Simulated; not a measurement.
# Simulated STM of 1T-VSeTe, 2 layers, AA, part 3 of 3

Wanted: filled- and empty-state images of 1T-VSeTe, 2 layers, AA.

Plane-wave DFT, LDA, built-in PAW (the session's first sound run).

So far. Step 2 (Relaxation): The lattice constant a goes from 3.465 to 3.378 Å.

## 3. Images and spectra (continued)

Level of this step: plane-wave DFT, LDA, built-in PAW; Tersoff-Hamann images.

Band density in the ca plane at fractional y = 0.000, with atoms of V within 0.2 Å of it.

Ten steps, logarithmic in the rise over the least value, from '0' (0.00 × 1e-1 Å⁻³) to '9' (9.66 × 1e-1 Å⁻³), each cell a mean:
```
00000000000000000000135799743100000011357997
00000000000000000011234566532100000112345665
00000000000000000112233333322110001122333333
00000000000000000122332222222211001223322222
00000000000000000122322222222211001223322222
00000000000000000122332232222111001223332322
00000000000000000012233455432110000122334554
00000000000000000001234688642100000012346886
00000000000000000000135899753100000001358998
```
Columns run along c (16.0 Å, from fractional 0.05 to 0.66 of the cell), rows up along a (3.4 Å). Atoms in or near the plane, at fractional coordinates: V at (0.39, 0.00), V at (0.62, 0.00).

Band density in the ca plane at fractional y = 0.000, with atoms of V within 0.2 Å of it.

Values in units of 1e-1 Å⁻³, 5 rows by 16 columns, each cell a mean:
```
0.0 0.0 0.0 0.0 0.0 0.0 0.1 0.4 3.0 3.8 0.3 0.0 0.1 0.2 1.8 4.6
0.0 0.0 0.0 0.0 0.0 0.0 0.2 0.5 0.5 0.5 0.3 0.1 0.2 0.5 0.5 0.5
0.0 0.0 0.0 0.0 0.0 0.0 0.3 0.5 0.3 0.3 0.3 0.1 0.2 0.5 0.4 0.2
0.0 0.0 0.0 0.0 0.0 0.0 0.2 0.5 0.8 0.8 0.3 0.1 0.1 0.4 0.7 1.0
0.0 0.0 0.0 0.0 0.0 0.0 0.0 0.3 4.5 5.8 0.4 0.0 0.0 0.2 2.4 7.0
```
Columns run along c (16.0 Å, from fractional 0.05 to 0.66 of the cell), rows up along a (3.4 Å). Atoms in or near the plane, at fractional coordinates: V at (0.39, 0.00), V at (0.62, 0.00).

By hand: a state at energy E under a flat barrier decays with κ = 0.512 √(barrier in eV) Å⁻¹. For the window at +1 V the mean barrier is 5.29 − (+0.50) = 4.79 eV, so κ = 1.12 Å⁻¹ for states at the zone centre; the fit gives 1.20 Å⁻¹. It is larger, as for states with momentum along the surface, which decay faster.

Over the biases and setpoints the corrugation runs from 0.087 to 0.30 Å.

## 4. The same run with other settings

A run with a changed input: it repeats the earlier run that gave the images with kpoints.mp_grid.grid from [24, 24, 1] to [5, 5, 1]; its output block differs too.

input.yaml

```yaml
crystal:
  lattice:
    - [3.3783085069, 0.0, 0.0]
    - [-1.6891542535, 2.9257009888, 0.0]
    - [0.0, 0.0, 26.4556727428]
  atoms:
    - { symbol: Te, position: [0.6666666667, 0.3333333333, 0.3212921509] }
    - { symbol: V, position: [0.0, 0.0, 0.3893843518], spin: -0.08 }
    - { symbol: Se, position: [0.3333333333, 0.6666666667, 0.4439671746] }
    - { symbol: Te, position: [0.6666666667, 0.3333333333, 0.5555759592], spin: -0.01 }
    - { symbol: V, position: [0.0, 0.0, 0.6231204306], spin: 0.37 }
    - { symbol: Se, position: [0.3333333333, 0.6666666667, 0.6787078491] }
magnetization:
  spin_polarized: true
kpoints:
  mp_grid: { grid: [5, 5, 1] }
hamiltonian:
  xc: lda
scf:
  occupations: { method: fermi_dirac, width: 0.05 }
  convergence: { dr2_threshold: 1.0e-09 }
  n_extra_bands: 13
efield:
  axis: 3
  dipole_correction: true
  ramp_position: 0.97
  ramp_width: 0.06
output:
  band_densities: [{ e_range: [-1.5, 0] }, { e_range: [0, 1.5] }]
  write_potential: true
  write_density: true
  volumetric_format: npy
```

Run with:

```
$ dft run input.yaml --threads 4 --pin off --max-ram 6144MiB --backend cpu --events-out ev --progress --plain --runs-dir out
```

Numbers of over 12 decimals in the logs are rounded to 6 here.

The log of the run:

```text
[...]
Crystal: 6 atoms, lattice volume = 261.486 Å³
Basis set: ecut = 420 eV, 5165 PW (Γ)
Bands: 58, of which v1, the nominal top of the filled ones, is band 45 counted from 1 (44 counted from 0)
Symmetry: 6 space group operations
k-points: 5 of 25 (time reversal used)
[...]
Starting moments: Σ|m| = 0.46 μB on 3 of 6 sites
[...]
SCF iter   1: F=—  HF=-30145.561544 eV  |F-HF|=—  |Δ(HF+E_count)|=         —  Δρ=1.69e-2 (↑1.69e-2 ↓1.43e-2)  dr2=4.47e0  dr2_m=6.71e-2  M=0.076 μB ∫|m|=0.102 μB  β_m=0.41  ethr=3.10e-3  p=-0.000 e·Å  D=-1.04e-7 V/Å  ΔV_dip=0.00 eV  dr2_dipole=6.03e-1  V_vac-E_F(+/−)=6.17/6.17 eV  ⟨swp⟩=9.8  Hψ=2609  notcnv=0  defer=10
[...]
SCF iter  16: F=-30144.779023 eV  HF=-30144.779023 eV  |F-HF|=8.00e-11  |Δ(HF+E_count)|=  9.53e-10  Δρ=1.61e-8 (↑1.61e-8 ↓1.49e-8)  dr2=3.78e-12  dr2_m=1.45e-13  M=0.790 μB ∫|m|=0.929 μB  ethr=1.00e-12  p=-0.035 e·Å  D=-2.40e-2 V/Å  ΔV_dip=0.63 eV  dr2_dipole=6.14e-13  V_vac-E_F(+/−)=5.33/4.70 eV  ⟨swp⟩=1.2  Hψ=1238  notcnv=0
SCF 1 converged in 16 iterations: F = -30144.779023 eV  dr2 = 3.78e-12
[...]
SCF converged after 16 iterations
Magnetization: 0.7896 μB (45.3948 up, 44.6052 down)
Absolute magnetization: 0.9298 μB (∫|ρ↑−ρ↓|, with the PAW one-centre terms)
[...]
Per-site moments (μB) at R_I (Å): [(-0.026283, 1.095221), (0.527775, 1.001070), (-0.00134044, 1.001070), (-0.00572419, 1.091174), (0.165108, 1.007632), (-0.0034611, 1.007632)]
Free energy (F): -30144.779023 eV
[...]
Internal energy: -30144.743355 eV  (E = F + TS)
E sigma→0 (E₀):  -30144.761189 eV
Entropy (-TS):   -0.035668 eV (-5.945 meV/atom)
Fermi energy:    3.128232 eV
Dipole field:    D = -0.023998 V/Å  (p = -0.034679 e·Å, saw-weighted, corrected)
Work function:   Φ+ = 5.3327 eV   Φ− = 4.6978 eV
[...]
--- Band table (eV; the first three rows and the last of 10) ---
  k-point 0 ↑: bands = [... 41 lower, 2.7735, 2.9790, 2.9790, 3.0803, 3.5746, 4.5454, 4.5454, 4.7296, ... 9 higher]
  k-point 1 ↑: bands = [... 41 lower, 1.9220, 2.3466, 2.5024, 2.8499, 2.9762, 3.8882, 4.2438, 4.4329, ... 9 higher]
  k-point 2 ↑: bands = [... 41 lower, 1.2109, 2.2863, 2.2938, 2.4916, 2.5061, 3.8086, 3.9603, 3.9994, ... 9 higher]
  k-point 4 ↓: bands = [... 41 lower, 0.6040, 0.7123, 0.9615, 3.3816, 3.6604, 4.0981, 4.1961, 4.3056, ... 9 higher]
--- Band densities, each state counted as filled ---
  window                                       electrons  max residual (eV)  cut levels
  e_range: [-1.5, 0]                 2.840000 + 2.040000             2.0e-6           0
  e_range: [0, 1.5]                  4.200000 + 5.040000             4.3e-4           0
```

The job ended after 6.8 s (4 threads of Arm Neoverse V2, shared host; peak memory 0.75 GiB).

| quantity | this run | earlier run | difference |
| --- | --- | --- | --- |
| work function, upper face (eV) | 5.333 | 5.286 | 0.047 |
| work function, lower face (eV) | 4.698 | 4.687 | 0.011 |
| dipole along the normal (e·Å) | -0.03468 | -0.03272 | -0.0020 |
| total moment (μB) | 0.7896 | 0.3617 | 0.43 |
| decay constant at -1.5 V (Å⁻¹) | 1.262 | 1.276 | -0.014 |
| corrugation at -1.5 V, setpoint from 3.5 Å (Å) | 0.2264 | 0.2450 | -0.019 |
| corrugation at -1.5 V, setpoint from 3.5 Å, polarised tip (Å) | 0.2220 | 0.2369 | -0.015 |
| decay constant at +1.5 V (Å⁻¹) | 1.162 | 1.131 | 0.031 |
| corrugation at +1.5 V, setpoint from 3.5 Å (Å) | 0.1417 | 0.1200 | 0.022 |

What moves beyond 0.01 in its unit (for the dipole 0.5 % and 5e-5 e·Å, for corrugations under 0.1 Å a tenth of their size): total moment (+0.428 μB), dipole along the normal (-0.00196 e·Å), work function, upper face (+0.0471 eV), decay constant at +1.5 V (+0.0309 Å⁻¹) and corrugation at +1.5 V, setpoint from 3.5 Å (+0.0217 Å), among others.

The change shows in the results, which are not taken further.

## 5. A changed input

Another changed input: it repeats the earlier run that gave the images with efield.dipole_correction from true to false and efield.amplitude to 0.1; its output block differs too.

input.yaml, as its differences from that of step 4:

```diff
@@ -15,3 +15,3 @@
 kpoints:
-  mp_grid: { grid: [5, 5, 1] }
+  mp_grid: { grid: [24, 24, 1] }
 hamiltonian:
@@ -24,5 +24,6 @@
   axis: 3
-  dipole_correction: true
+  dipole_correction: false
   ramp_position: 0.97
   ramp_width: 0.06
+  amplitude: 0.1
 output:
```

The log of the run:

```text
[...]
Crystal: 6 atoms, lattice volume = 261.486 Å³
Basis set: ecut = 420 eV, 5165 PW (Γ)
Bands: 58, of which v1, the nominal top of the filled ones, is band 45 counted from 1 (44 counted from 0)
Symmetry: 6 space group operations
k-points: 61 of 576 (time reversal used)
[...]
Starting moments: Σ|m| = 0.46 μB on 3 of 6 sites
[...]
SCF iter   1: F=—  HF=-30145.556330 eV  |F-HF|=—  |Δ(HF+E_count)|=         —  Δρ=1.76e-2 (↑1.76e-2 ↓1.34e-2)  dr2=5.64e0  dr2_m=5.58e-2  M=0.070 μB ∫|m|=0.118 μB  β_m=0.30  ethr=3.10e-3  p=-0.000 e·Å  V_vac-E_F(+/−)=7.36/4.94 eV  ⟨swp⟩=9.8  Hψ=32274  notcnv=0  defer=110
[...]
SCF iter  30: F=-30144.768225 eV  HF=-30144.768225 eV  |F-HF|=2.55e-11  |Δ(HF+E_count)|=  7.28e-11  Δρ=9.94e-9 (↑7.26e-9 ↓9.94e-9)  dr2=5.92e-12  dr2_m=2.19e-14  M=0.371 μB ∫|m|=0.507 μB  ethr=1.00e-12  p=0.060 e·Å  V_vac-E_F(+/−)=6.12/3.79 eV  ⟨swp⟩=1.1  Hψ=14784  notcnv=0
SCF 1 converged in 30 iterations: F = -30144.768225 eV  dr2 = 5.92e-12
[...]
SCF converged after 30 iterations
an eigenvalue changed by more than its tolerance at an iteration that met the thresholds in force, so the SCF went on 4 times, its first undamped step at iteration 25: the last check found none over its tolerance
Magnetization: 0.3714 μB (45.1857 up, 44.8143 down)
Absolute magnetization: 0.5083 μB (∫|ρ↑−ρ↓|, with the PAW one-centre terms)
[...]
Per-site moments (μB) at R_I (Å): [(0.00137231, 1.095221), (-0.028994, 1.001070), (-0.000394213, 1.001070), (-0.014085, 1.091174), (0.345334, 1.007632), (0.00216043, 1.007632)]
Free energy (F): -30144.768225 eV
[...]
Internal energy: -30144.723234 eV  (E = F + TS)
E sigma→0 (E₀):  -30144.745729 eV
Entropy (-TS):   -0.044991 eV (-7.499 meV/atom)
Fermi energy:    3.140646 eV
Dipole field:    D = 0.041603 V/Å  (p = 0.060119 e·Å, saw-weighted)
Work function:   not extracted (applied field tilts the vacuum); planar V_es + V_field profile in the machine report
[...]
--- Band table (eV; the first three rows and the last of 122) ---
  k-point 0 ↑: bands = [... 41 lower, 2.9043, 3.0366, 3.0366, 3.0556, 3.6971, 4.5629, 4.5629, 4.7232, ... 9 higher]
  k-point 1 ↑: bands = [... 41 lower, 2.8701, 2.9772, 2.9985, 3.0476, 3.6166, 4.5453, 4.5752, 4.6379, ... 9 higher]
  k-point 2 ↑: bands = [... 41 lower, 2.7551, 2.7778, 2.8982, 3.0285, 3.4484, 4.3919, 4.5644, 4.5981, ... 9 higher]
  k-point 60 ↓: bands = [... 41 lower, 0.5491, 0.6732, 0.7184, 3.6576, 3.8308, 3.8639, 4.0537, 4.0549, ... 9 higher]
--- Band densities, each state counted as filled ---
  window                                       electrons  max residual (eV)  cut levels
  e_range: [-1.5, 0]                 2.800347 + 2.409722             2.0e-6           0
  e_range: [0, 1.5]                  4.671875 + 4.989583             4.6e-4           0
```

Wall time 2.3 min (4 threads); peak memory 2 GiB.

| quantity | this run | earlier run | difference |
| --- | --- | --- | --- |
| dipole along the normal (e·Å) | 0.06012 | -0.03272 | 0.093 |
| total moment (μB) | 0.3714 | 0.3617 | 0.0097 |
| decay constant at -1.5 V (Å⁻¹) | 1.327 | 1.276 | 0.051 |
| corrugation at -1.5 V, setpoint from 3.5 Å (Å) | 0.2456 | 0.2450 | 6.0e-4 |
| corrugation at -1.5 V, setpoint from 3.5 Å, polarised tip (Å) | 0.2374 | 0.2369 | 5.9e-4 |
| decay constant at +1.5 V (Å⁻¹) | 1.187 | 1.131 | 0.056 |
| corrugation at +1.5 V, setpoint from 3.5 Å (Å) | 0.1216 | 0.1200 | 0.0016 |

The applied field differs between the two, so the dipoles differ in any case.

With the dipole correction off, the periodic images add a field of their own to the typed one.

Besides the dipole, what moves beyond 0.01 in its unit (for the dipole 0.5 % and 5e-5 e·Å, for corrugations under 0.1 Å a tenth of their size): decay constant at +1.5 V (+0.0564 Å⁻¹) and decay constant at -1.5 V (+0.0505 Å⁻¹).

These numbers are not those of the isolated slab.

## 6. Summary of results

- work function: 5.29 eV
- filled states, sample bias -1 V, setpoint the mean density at 3.5 Å: corrugation 0.25 Å, highest over Se
- filled states, sample bias -1.5 V, setpoint the mean density at 3.5 Å: corrugation 0.25 Å, highest over Se
- filled states, sample bias -2.5 V, setpoint the mean density at 3.5 Å: corrugation 0.30 Å, highest over Se
- empty states, sample bias +1 V, setpoint the mean density at 3.5 Å: corrugation 0.21 Å, highest over Se
- empty states, sample bias +1.5 V, setpoint the mean density at 3.5 Å: corrugation 0.12 Å, highest over Se
- empty states, sample bias +2.5 V, setpoint the mean density at 3.5 Å: corrugation 0.087 Å, highest over Se

What this shows: The bright spots lie over Se in the filled states and over Se in the empty states, with corrugations from 0.087 to 0.30 Å. Between 3 and 5 Å the density falls as exp(−2κz) with κ from 1.09 to 1.33 Å⁻¹, so the current drops by a factor of 8.8 to 14 per ångström. A spin-polarised tip changes the corrugation; over all biases run the largest change is from 0.25 to 0.24 Å. The Tersoff-Hamann model takes an s-wave tip and leaves out forces between tip and sample. The magnetic order is the one reached from the typed start; other orders were not compared. Spin-orbit coupling is left out, which matters for the bands of elements this heavy.

[Logs are printed without paths, hosts, clocks, repeated set-up lines and the standing remarks that a program may print on its own settings, such as how far it seeks lower states.]

[Hosts, paths, dates, database ids (printed as entryN), source tags and the programs' standing remarks are cut or masked in the printed files.]
